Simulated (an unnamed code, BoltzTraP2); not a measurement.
# Strain and the band edges of CeSi (invented, started as zincblende)

What does a small strain do to the gap and valleys of CeSi (invented, started as zincblende)? The cell was relaxed beforehand at this level; its volume lies 29.4 % under that of the starting entry.

Program: the unnamed code. Level of theory: DFT PBE, scalar-relativistic, plane waves, PAW. Results are calculated unless marked as measured.

## 1. The structure

The structure is cubic, space group F-43m (No. 216). The conventional cell has a = 6.541 Å, b = 6.541 Å, c = 6.541 Å, α = 90.00°, β = 90.00°, γ = 90.00°. Nearest to Ce lie 4 Si at 2.83 Å. Si has 4 Ce at 2.83 Å nearest. Farther neighbours are not listed.

## 2. Tighter thresholds

The runs that follow take small differences, which need a base closer to rest than an ordinary relaxation gives.

The input, input.yaml:

```yaml
crystal:
  lattice:
    - [0.0, 3.2702691366, 3.2702691366]
    - [3.2702691366, 0.0, 3.2702691366]
    - [3.2702691366, 3.2702691366, 0.0]
  atoms:
    - { symbol: Ce, position: [0.0, 0.0, 0.0] }
    - { symbol: Si, position: [0.75, 0.75, 0.75] }
kpoints:
  mp_grid: { grid: [10, 10, 10] }
hamiltonian:
  xc: pbe
scf:
  occupations: { method: fixed }
output:
  forces: true
  stress: true
  eigenvalues: true
relax:
  adjacent_minimum: "off"
  f_tol: 0.001
  max_steps: 60
  cell: { stress_tol: 0.01 }
```

Launch:

```console
dft run input.yaml --threads 2 --pin off --max-ram 5120MiB --backend cpu --events-out ev --progress --plain --runs-dir out
```

Numbers of over 12 decimals in the logs are rounded to 6 here.

What it wrote:

```text
Engine: dft, aarch64-unknown-linux-gnu
Pseudopotentials: kind: paw
Pseudopotential: Ce, paw, valence charge 12, recommended cutoff 420 eV (normal), Ce.paw
Pseudopotential: Si, paw, valence charge 4, recommended cutoff 420 eV (normal), Si.paw
Functional definition: PBE
  parameter kappa = 0.804
  parameter beta = 0.066725
  exchange = pbe_x(kappa = kappa, mu = beta*pi^2/3)
[...]
--- Relaxed structure (3 steps of the walk, 3 accepted, 1 SCFs on fresh bases) ---
  F+E_penalty+E_count = -7210.91770671 eV   max|allowed force component| = 2.666e-16 eV/Å   (the final SCF, on the basis selected at the relaxed cell)
  cell:  # Å, volume = 69.8844 Å³
    - [0, 3.269265, 3.269265]
    - [3.269265, 0, 3.269265]
    - [3.269265, 3.269265, 0]
  atoms:
    - { symbol: Ce, position: [0, 0, 0] }
    - { symbol: Si, position: [0.750000, 0.750000, 0.750000] }
[key lines of the parts left out:]
SCF converged after 5 iterations
Free energy (F): -7210.917707 eV
Fermi energy:    6.484290 eV
P = ⅓ Tr σ = -0.0002 GPa (-0.002 kbar)
```

Run time: 15 s. Hardware: 2 threads of Arm Neoverse V1, shared host; peak memory 0.39 GiB.

This run has no spin polarisation, although Ce can carry a moment.

Little changed from the start: no atom moved by 0.005 Å and no cell edge by 0.1 %.

This step gave:

| Quantity | Value |
| --- | --- |
| free energy | -7210.9177 eV |
| pressure | -1.97e-4 GPa |
| energy per atom | -3605.4589 eV |
| volume per atom | 34.94 Å³ |
| VBM k | 0, -0.5, -0.5 |
| CBM k | 0, 0, 0 |
| gap on the ground-state mesh | 0.2638 eV |
| direct gap on the ground-state mesh | 0.3468 eV |

## 3. Curvature at the band edges

Central differences along 13 directions give the curvature at each extremum. Two step lengths are used, which the caption names.

The input, input.yaml:

```yaml
crystal:
  lattice:
    - [0.0, 3.2692652329, 3.2692652329]
    - [3.2692652329, 0.0, 3.2692652329]
    - [3.2692652329, 3.2692652329, 0.0]
  atoms:
    - { symbol: Ce, position: [0.0, 0.0, 0.0] }
    - { symbol: Si, position: [0.75, 0.75, 0.75] }
kpoints:
  mp_grid: { grid: [10, 10, 10] }
hamiltonian:
  xc: pbe
scf:
  occupations: { method: gaussian, width: 0.01 }
  n_extra_bands: 8
output:
  eigenvalues: true
  eigenstates:
    kpoints:
      - [0.0, 0.0, 0.0]
      - [0.0, 0.004162558, 0.004162558]
      - [0.004162558, 0.0, 0.004162558]
      - [0.004162558, 0.004162558, 0.0]
      - [0.002943373, 0.002943373, 0.005886746]
      - [-0.002943373, 0.002943373, 0.0]
      - [0.002943373, 0.005886746, 0.002943373]
      - [-0.002943373, 0.0, 0.002943373]
      [... 204 more points cut here ...]
checkpoint:
  read: start.run
  write: ck
  compress: false
  write_wavefunctions: false
  write_every: 100000
```

What it wrote:

```text
Warning: checkpoint.read: basis.xc_grid differs: saved 2, current 1 (points along each axis for each point of the dense box; where the key is left out runs that use forces, runs that use the stress, dielectric runs by a finite field, finite-displacement phonons, runs of phonons.displacement_patterns under a GGA or a meta-GGA, phonons by method: dfpt, dielectric runs by the response, runs on support functions, runs on [...]
[...]
--- Band table (eV; the first three rows and the last of 47) ---
  k-point 0: bands = [... 4 lower, -0.3023, 5.4514, 5.4514, 5.4514, 6.7480, 6.9763, 6.9763, 6.9763, ... 4 higher]
  k-point 1: bands = [... 4 lower, -0.2179, 5.3530, 5.4956, 5.4956, 6.7794, 6.9510, 6.9510, 6.9767, ... 4 higher]
  k-point 2: bands = [... 4 lower, 0.0006, 5.1944, 5.6044, 5.6044, 6.8308, 6.9259, 6.9259, 6.9625, ... 4 higher]
  k-point 46: bands = [... 4 lower, 0.8494, 5.1290, 5.8193, 6.4705, 6.8373, 6.9067, 6.9178, 6.9257, ... 4 higher]
[key lines of the parts left out:]
SCF converged after 6 iterations
Free energy (F): -7210.917745 eV
Fermi energy:    6.616507 eV
```

Run time: 13 s. Hardware: 2 threads; peak memory 0.38 GiB; 25 s of CPU time.

This step gave:

```
gap                             : 0.2638 eV
least direct gap at the extrema : 0.3468 eV
```

Principal masses from central differences at 0.008 and 0.03 1/Å; none where several bands meet, where no mass tensor could be fitted or where the gap at the point is too small for a parabola. Band extrema:

| band | point | k1 | k2 | k3 | valleys in the zone | degeneracy | E - E_VBM (eV) | direct gap there (eV) | m1 (m_e) | m2 (m_e) | m3 (m_e) | DOS mass of one valley (m_e) | conductivity mass (m_e) | non-parabolicity (1/eV) |
| --- | --- | --- | --- | --- | --- | --- | --- | --- | --- | --- | --- | --- | --- | --- |
| conduction | Γ | 0 | 0 | 0 | 1 | 1 | 0.2638 | 1.297 | 2.8 | 2.8 | 2.8 | 2.8 | 2.8 | - |
| conduction | X | 0 | -0.5 | -0.5 | 3 | 1 | 0.3468 | 0.3468 | - | - | - | - | - | - |
| conduction | L | 0 | 0 | -0.5 | 4 | 1 | 0.3668 | 1.026 | 4.17 | 13 | 13 | 8.92 | 7.63 | - |
| valence | X | 0 | -0.5 | -0.5 | 3 | 2 | 0 | 0.3468 | - | - | - | - | - | - |

The refined gap is 0.264 eV, within a few meV of the value on the ground-state mesh. Spin–orbit coupling is left out, and with these heavy atoms it can move the edges and change the masses.

## 4. Strained cell: uniform, +0.5 %

Uniform scaling of the cell gives the volume potentials and the stiffness against it.

The cell differs from the one that the last finished run ended in (a 4.623 → 4.647 Å, b 4.623 → 4.647 Å, c 4.623 → 4.647 Å).

The input, input.yaml:

```yaml
crystal:
  lattice:
    - [0.0, 3.2856115591, 3.2856115591]
    - [3.2856115591, 0.0, 3.2856115591]
    - [3.2856115591, 3.2856115591, 0.0]
  atoms:
    - { symbol: Ce, position: [0.0, 0.0, 0.0] }
    - { symbol: Si, position: [0.75, 0.75, 0.75] }
kpoints:
  mp_grid: { grid: [8, 8, 8] }
hamiltonian:
  xc: pbe
scf:
  occupations: { method: gaussian, width: 0.01 }
  n_extra_bands: 7
output:
  forces: true
  stress: true
  eigenvalues: true
  eigenstates:
    kpoints:
      - [0.0, 0.0, 0.0]
      - [0.0, 0.5, 0.5]
      - [0.5, 0.0, 0.5]
      - [0.5, 0.5, 0.0]
      - [0.0, 0.5, 0.0]
      - [0.5, 0.0, 0.0]
      - [0.0, 0.0, 0.5]
      - [0.5, 0.5, 0.5]
      - [0.0, 0.5, 0.5]
      - [0.5, 0.0, 0.5]
      - [0.5, 0.5, 0.0]
  write_potential: true
  volumetric_format: npy
```

What it wrote:

```text
[...]
Crystal: 2 atoms, lattice volume = 70.938 Å³
Basis set: ecut = 420 eV, 1411 PW (Γ), exchange–correlation on 64×64×64 points (8 copies of the dense FFT grid, shifted against one another)
Bands: 15, of which v1, the nominal top of the filled ones, is band 8 counted from 1 (7 counted from 0)
Symmetry: 24 space group operations
[...]
k-points: 29 of 512 (time reversal used)
[...]
k-point 0: bands = [... 4 lower, -0.4192, 5.3319, 5.3319, 5.3319, 6.6007, 6.8184, 6.8184, 6.8184, ... 3 higher]
  k-point 1: bands = [... 4 lower, -0.2937, 5.1904, 5.3976, 5.3976, 6.6437, 6.7879, 6.7879, 6.8190, ... 3 higher]
  k-point 2: bands = [... 4 lower, 0.0042, 5.0348, 5.5415, 5.5415, 6.7000, 6.7602, 6.7602, 6.7904, ... 3 higher]
  k-point 28: bands = [... 4 lower, 0.7038, 5.2164, 5.4630, 6.3236, 6.6854, 6.7559, 6.7574, 6.7700, ... 3 higher]
[key lines of the parts left out:]
SCF converged after 6 iterations
Free energy (F): -7210.915763 eV
Fermi energy:    6.468715 eV
P = ⅓ Tr σ = -0.5815 GPa (-5.815 kbar)
```

It took 3 s on 2 threads; peak memory 0.35 GiB; 5.9 s of CPU time.

From the run's Fermi level; bands 1 to 8 are filled. Levels at the listed points:

| k1 | k2 | k3 | band 6 (eV) | band 7 (eV) | band 8 (eV) | band 9 (eV) | band 10 (eV) | band 11 (eV) |
| --- | --- | --- | --- | --- | --- | --- | --- | --- |
| 0 | 0 | 0 | -1.137 | -1.137 | -1.137 | 0.132 | 0.3497 | 0.3497 |
| 0 | 0.5 | 0.5 | -2.065 | -0.1326 | -0.1326 | 0.2097 | 0.2979 | 0.3047 |
| 0.5 | 0 | 0.5 | -2.065 | -0.1326 | -0.1326 | 0.2097 | 0.2979 | 0.3047 |
| 0.5 | 0.5 | 0 | -2.065 | -0.1326 | -0.1326 | 0.2097 | 0.2979 | 0.3047 |
| 0 | 0.5 | 0 | -1.188 | -0.7705 | -0.7705 | 0.2301 | 0.2597 | 0.2597 |
| 0.5 | 0 | 0 | -1.188 | -0.7705 | -0.7705 | 0.2301 | 0.2597 | 0.2597 |
| 0 | 0 | 0.5 | -1.188 | -0.7705 | -0.7705 | 0.2301 | 0.2597 | 0.2597 |
| 0.5 | 0.5 | 0.5 | -1.188 | -0.7705 | -0.7705 | 0.2301 | 0.2597 | 0.2597 |
| 0 | 0.5 | 0.5 | -2.065 | -0.1326 | -0.1326 | 0.2097 | 0.2979 | 0.3047 |
| 0.5 | 0 | 0.5 | -2.065 | -0.1326 | -0.1326 | 0.2097 | 0.2979 | 0.3047 |
| 0.5 | 0.5 | 0 | -2.065 | -0.1326 | -0.1326 | 0.2097 | 0.2979 | 0.3047 |

The pressure is -0.58 GPa.

The run ends at a pressure of -0.58 GPa.

## 5. Strained cell: uniform, -0.5 %

The opposite sign, so that central differences cancel the even orders.

The cell differs from the one that the last finished run ended in (a 4.647 → 4.600 Å, b 4.647 → 4.600 Å, c 4.647 → 4.600 Å).

input.yaml, as its differences from that of step 4:

```diff
@@ -2,5 +2,5 @@
   lattice:
-    - [0.0, 3.2856115591, 3.2856115591]
-    - [3.2856115591, 0.0, 3.2856115591]
-    - [3.2856115591, 3.2856115591, 0.0]
+    - [0.0, 3.2529189068, 3.2529189068]
+    - [3.2529189068, 0.0, 3.2529189068]
+    - [3.2529189068, 3.2529189068, 0.0]
   atoms:
```

What it wrote:

```text
[...]
Crystal: 2 atoms, lattice volume = 68.841 Å³
Basis set: ecut = 420 eV, 1363 PW (Γ), exchange–correlation on 64×64×64 points (8 copies of the dense FFT grid, shifted against one another)
Bands: 15, of which v1, the nominal top of the filled ones, is band 8 counted from 1 (7 counted from 0)
Symmetry: 24 space group operations
[...]
k-points: 29 of 512 (time reversal used)
[...]
k-point 0: bands = [... 4 lower, -0.1826, 5.5733, 5.5733, 5.5733, 6.8985, 7.1378, 7.1378, 7.1378, ... 3 higher]
  k-point 1: bands = [... 4 lower, -0.0496, 5.4319, 5.6420, 5.6420, 6.9449, 7.1038, 7.1038, 7.1384, ... 3 higher]
  k-point 2: bands = [... 4 lower, 0.2647, 5.2834, 5.7922, 5.7922, 7.0052, 7.0738, 7.0738, 7.1041, ... 3 higher]
  k-point 28: bands = [... 4 lower, 1.0010, 5.4558, 5.7371, 6.6170, 6.9942, 7.0686, 7.0702, 7.0846, ... 3 higher]
[key lines of the parts left out:]
SCF converged after 6 iterations
Free energy (F): -7210.915711 eV
Fermi energy:    6.767504 eV
P = ⅓ Tr σ = 0.6183 GPa (6.183 kbar)
```

Run time: 2.9 s. Hardware: 2 threads; peak memory 0.35 GiB.

From the run's Fermi level; bands 1 to 8 are filled. Levels at the listed points:

| k1 | k2 | k3 | band 6 (eV) | band 7 (eV) | band 8 (eV) | band 9 (eV) | band 10 (eV) | band 11 (eV) |
| --- | --- | --- | --- | --- | --- | --- | --- | --- |
| 0 | 0 | 0 | -1.194 | -1.194 | -1.194 | 0.131 | 0.3703 | 0.3703 |
| 0 | 0.5 | 0.5 | -2.145 | -0.1317 | -0.1317 | 0.2196 | 0.3065 | 0.3203 |
| 0.5 | 0 | 0.5 | -2.145 | -0.1317 | -0.1317 | 0.2196 | 0.3065 | 0.3203 |
| 0.5 | 0.5 | 0 | -2.145 | -0.1317 | -0.1317 | 0.2196 | 0.3065 | 0.3203 |
| 0 | 0.5 | 0 | -1.197 | -0.814 | -0.814 | 0.2391 | 0.2698 | 0.2698 |
| 0.5 | 0 | 0 | -1.197 | -0.814 | -0.814 | 0.2391 | 0.2698 | 0.2698 |
| 0 | 0 | 0.5 | -1.197 | -0.814 | -0.814 | 0.2391 | 0.2698 | 0.2698 |
| 0.5 | 0.5 | 0.5 | -1.197 | -0.814 | -0.814 | 0.2391 | 0.2698 | 0.2698 |
| 0 | 0.5 | 0.5 | -2.145 | -0.1317 | -0.1317 | 0.2196 | 0.3065 | 0.3203 |
| 0.5 | 0 | 0.5 | -2.145 | -0.1317 | -0.1317 | 0.2196 | 0.3065 | 0.3203 |
| 0.5 | 0.5 | 0 | -2.145 | -0.1317 | -0.1317 | 0.2196 | 0.3065 | 0.3203 |

The pressure is 0.62 GPa.

The run ends at a pressure of 0.62 GPa.

## 6. Strained cell: along z, +0.5 %

A stretch along z lowers the symmetry: it can split degenerate edges and shift valleys on the z axis against those on x and y.

The cell differs from the one that the last finished run ended in (a 4.600 → 4.635 Å, b 4.600 → 4.635 Å, c 4.600 → 4.623 Å).

input.yaml, as its differences from that of step 5:

```diff
@@ -2,5 +2,5 @@
   lattice:
-    - [0.0, 3.2529189068, 3.2529189068]
-    - [3.2529189068, 0.0, 3.2529189068]
-    - [3.2529189068, 3.2529189068, 0.0]
+    - [0.0, 3.2692652329, 3.2856115591]
+    - [3.2692652329, 0.0, 3.2856115591]
+    - [3.2692652329, 3.2692652329, 0.0]
   atoms:
```

What it wrote:

```text
[...]
Crystal: 2 atoms, lattice volume = 70.234 Å³
Basis set: ecut = 420 eV, 1379 PW (Γ), exchange–correlation on 64×64×64 points (8 copies of the dense FFT grid, shifted against one another)
Bands: 15, of which v1, the nominal top of the filled ones, is band 8 counted from 1 (7 counted from 0)
Symmetry: 8 space group operations
[...]
k-points: 59 of 512 (time reversal used)
[...]
k-point 0: bands = [... 4 lower, -0.3415, 5.4065, 5.4140, 5.4140, 6.6988, 6.9234, 6.9234, 6.9234, ... 3 higher]
  k-point 1: bands = [... 4 lower, -0.2136, 5.2699, 5.4753, 5.4811, 6.7429, 6.8917, 6.8919, 6.9241, ... 3 higher]
  k-point 2: bands = [... 4 lower, 0.0897, 5.1166, 5.6198, 5.6286, 6.8005, 6.8628, 6.8639, 6.8937, ... 3 higher]
  k-point 58: bands = [... 4 lower, 0.7918, 4.4733, 6.4345, 6.4345, 6.7815, 6.8671, 6.8754, 6.8754, ... 3 higher]
[key lines of the parts left out:]
SCF converged after 6 iterations
Free energy (F): -7210.917513 eV
Fermi energy:    6.567074 eV
P = ⅓ Tr σ = -0.1978 GPa (-1.978 kbar)
```

Run time: 5.3 s. Hardware: 2 threads; peak memory 0.39 GiB.

From the run's Fermi level; bands 1 to 8 are filled. Levels at the listed points:

| k1 | k2 | k3 | band 6 (eV) | band 7 (eV) | band 8 (eV) | band 9 (eV) | band 10 (eV) | band 11 (eV) |
| --- | --- | --- | --- | --- | --- | --- | --- | --- |
| 0 | 0 | 0 | -1.161 | -1.153 | -1.153 | 0.1317 | 0.3563 | 0.3563 |
| 0 | 0.5 | 0.5 | -2.089 | -0.1326 | -0.1322 | 0.2123 | 0.3011 | 0.3099 |
| 0.5 | 0 | 0.5 | -2.089 | -0.1326 | -0.1322 | 0.2123 | 0.3011 | 0.3099 |
| 0.5 | 0.5 | 0 | -2.094 | -0.1325 | -0.1325 | 0.2144 | 0.3001 | 0.3083 |
| 0 | 0.5 | 0 | -1.191 | -0.7924 | -0.7771 | 0.233 | 0.2618 | 0.2643 |
| 0.5 | 0 | 0 | -1.191 | -0.7924 | -0.7771 | 0.233 | 0.2618 | 0.2643 |
| 0 | 0 | 0.5 | -1.191 | -0.7924 | -0.7771 | 0.233 | 0.2618 | 0.2643 |
| 0.5 | 0.5 | 0.5 | -1.191 | -0.7924 | -0.7771 | 0.233 | 0.2618 | 0.2643 |
| 0 | 0.5 | 0.5 | -2.089 | -0.1326 | -0.1322 | 0.2123 | 0.3011 | 0.3099 |
| 0.5 | 0 | 0.5 | -2.089 | -0.1326 | -0.1322 | 0.2123 | 0.3011 | 0.3099 |
| 0.5 | 0.5 | 0 | -2.094 | -0.1325 | -0.1325 | 0.2144 | 0.3001 | 0.3083 |

The run ends at a pressure of -0.20 GPa.

## 7. Strained cell: along z, -0.5 %

The opposite sign, so that central differences cancel the even orders.

The cell differs from the one that the last finished run ended in (a 4.635 → 4.612 Å, b 4.635 → 4.612 Å, γ 59.8 → 60.2°).

input.yaml, as its differences from that of step 6:

```diff
@@ -2,4 +2,4 @@
   lattice:
-    - [0.0, 3.2692652329, 3.2856115591]
-    - [3.2692652329, 0.0, 3.2856115591]
+    - [0.0, 3.2692652329, 3.2529189068]
+    - [3.2692652329, 0.0, 3.2529189068]
     - [3.2692652329, 3.2692652329, 0.0]
```

What it wrote:

```text
[...]
Crystal: 2 atoms, lattice volume = 69.535 Å³
Basis set: ecut = 420 eV, 1363 PW (Γ), exchange–correlation on 64×64×64 points (8 copies of the dense FFT grid, shifted against one another)
Bands: 15, of which v1, the nominal top of the filled ones, is band 8 counted from 1 (7 counted from 0)
Symmetry: 8 space group operations
[...]
k-points: 59 of 512 (time reversal used)
[...]
k-point 0: bands = [... 4 lower, -0.2626, 5.4895, 5.4895, 5.4969, 6.7980, 7.0297, 7.0297, 7.0301, ... 3 higher]
  k-point 1: bands = [... 4 lower, -0.1322, 5.3504, 5.5567, 5.5627, 6.8433, 6.9971, 6.9972, 7.0305, ... 3 higher]
  k-point 2: bands = [... 4 lower, 0.1765, 5.1995, 5.7033, 5.7122, 6.9022, 6.9674, 6.9684, 6.9983, ... 3 higher]
  k-point 58: bands = [... 4 lower, 0.8839, 4.5520, 6.5348, 6.5348, 6.8815, 6.9710, 6.9832, 6.9832, ... 3 higher]
[key lines of the parts left out:]
SCF converged after 6 iterations
Free energy (F): -7210.917514 eV
Fermi energy:    6.666671 eV
P = ⅓ Tr σ = 0.2020 GPa (2.020 kbar)
```

It took 5.2 s on 2 threads; peak memory 0.39 GiB; 10 s of CPU time.

From the run's Fermi level; bands 1 to 8 are filled. Levels at the listed points:

| k1 | k2 | k3 | band 6 (eV) | band 7 (eV) | band 8 (eV) | band 9 (eV) | band 10 (eV) | band 11 (eV) |
| --- | --- | --- | --- | --- | --- | --- | --- | --- |
| 0 | 0 | 0 | -1.177 | -1.177 | -1.17 | 0.1314 | 0.363 | 0.363 |
| 0 | 0.5 | 0.5 | -2.119 | -0.1324 | -0.132 | 0.217 | 0.3033 | 0.3135 |
| 0.5 | 0 | 0.5 | -2.119 | -0.1324 | -0.132 | 0.217 | 0.3033 | 0.3135 |
| 0.5 | 0.5 | 0 | -2.115 | -0.1319 | -0.1319 | 0.2148 | 0.3043 | 0.3165 |
| 0 | 0.5 | 0 | -1.194 | -0.807 | -0.7916 | 0.236 | 0.2651 | 0.2677 |
| 0.5 | 0 | 0 | -1.194 | -0.807 | -0.7916 | 0.236 | 0.2651 | 0.2677 |
| 0 | 0 | 0.5 | -1.194 | -0.807 | -0.7916 | 0.236 | 0.2651 | 0.2677 |
| 0.5 | 0.5 | 0.5 | -1.194 | -0.807 | -0.7916 | 0.236 | 0.2651 | 0.2677 |
| 0 | 0.5 | 0.5 | -2.119 | -0.1324 | -0.132 | 0.217 | 0.3033 | 0.3135 |
| 0.5 | 0 | 0.5 | -2.119 | -0.1324 | -0.132 | 0.217 | 0.3033 | 0.3135 |
| 0.5 | 0.5 | 0 | -2.115 | -0.1319 | -0.1319 | 0.2148 | 0.3043 | 0.3165 |

The run ends at a pressure of 0.20 GPa.

## 8. Strained cell: shear along [111], +0.5 %

A shear along [111] gives the trigonal potential and C44. The ions follow it, since the sublattices can shift against each other.

The cell differs from the one that the last finished run ended in (a 4.612 → 4.647 Å, b 4.612 → 4.647 Å, c 4.623 → 4.647 Å, α 59.9 → 59.3°, β 59.9 → 59.3°, γ 60.2 → 59.3°).

input.yaml, as its differences from that of step 7:

```diff
@@ -2,5 +2,5 @@
   lattice:
-    - [0.0, 3.2692652329, 3.2529189068]
-    - [3.2692652329, 0.0, 3.2529189068]
-    - [3.2692652329, 3.2692652329, 0.0]
+    - [0.0326926523, 3.2856115591, 3.2856115591]
+    - [3.2856115591, 0.0326926523, 3.2856115591]
+    - [3.2856115591, 3.2856115591, 0.0326926523]
   atoms:
@@ -34 +34,5 @@
   volumetric_format: npy
+relax:
+  adjacent_minimum: "off"
+  f_tol: 0.002
+  max_steps: 30
```

What it wrote:

```text
[...]
k-point 64: bands = [... 4 lower, 0.5415, 5.3736, 5.8523, 5.8523, 6.8485, 6.8886, 6.8886, 6.9026, ... 3 higher]
--- Relaxed structure (4 steps of the walk, 4 accepted, 0 SCFs on fresh bases) ---
  F+E_penalty+E_count = -7210.91771660 eV   max|allowed force component| = 3.113e-4 eV/Å
  atoms:
    - { symbol: Ce, position: [-0.00121482, -0.00121482, -0.00121482] }
    - { symbol: Si, position: [0.751215, 0.751215, 0.751215] }
[key lines of the parts left out:]
SCF converged after 6 iterations
Free energy (F): -7210.917717 eV
Fermi energy:    6.618264 eV
P = ⅓ Tr σ = -0.0078 GPa (-0.078 kbar)
```

Run time: 19 s. Hardware: 2 threads; peak memory 0.41 GiB.

From the run's Fermi level; bands 1 to 8 are filled. Levels at the listed points:

| k1 | k2 | k3 | band 6 (eV) | band 7 (eV) | band 8 (eV) | band 9 (eV) | band 10 (eV) | band 11 (eV) |
| --- | --- | --- | --- | --- | --- | --- | --- | --- |
| 0 | 0 | 0 | -1.211 | -1.141 | -1.141 | 0.131 | 0.3582 | 0.3582 |
| 0 | 0.5 | 0.5 | -2.105 | -0.136 | -0.1314 | 0.2142 | 0.3003 | 0.3119 |
| 0.5 | 0 | 0.5 | -2.105 | -0.136 | -0.1314 | 0.2142 | 0.3003 | 0.3119 |
| 0.5 | 0.5 | 0 | -2.105 | -0.136 | -0.1314 | 0.2142 | 0.3003 | 0.3119 |
| 0 | 0.5 | 0 | -1.178 | -0.8089 | -0.7916 | 0.2352 | 0.2609 | 0.2636 |
| 0.5 | 0 | 0 | -1.178 | -0.8089 | -0.7916 | 0.2352 | 0.2609 | 0.2636 |
| 0 | 0 | 0.5 | -1.178 | -0.8089 | -0.7916 | 0.2352 | 0.2609 | 0.2636 |
| 0.5 | 0.5 | 0.5 | -1.245 | -0.766 | -0.766 | 0.2303 | 0.2704 | 0.2704 |
| 0 | 0.5 | 0.5 | -2.105 | -0.136 | -0.1314 | 0.2142 | 0.3003 | 0.3119 |
| 0.5 | 0 | 0.5 | -2.105 | -0.136 | -0.1314 | 0.2142 | 0.3003 | 0.3119 |
| 0.5 | 0.5 | 0 | -2.105 | -0.136 | -0.1314 | 0.2142 | 0.3003 | 0.3119 |

The relaxation ends 0.9 meV an atom lower, with a largest force component of 3.1e-4 eV/Å.

(Part 1 of 2 ends here.)

[Launcher and loader lines and one remark on files are left out of these logs.]

[Logs are printed without paths, hosts, clocks, repeated set-up lines and the standing remarks that a program may print on its own settings, such as how far it seeks lower states.]

[Hosts, paths, dates, database ids (printed as entryN), source tags and the programs' standing remarks are cut or masked in the printed files.]
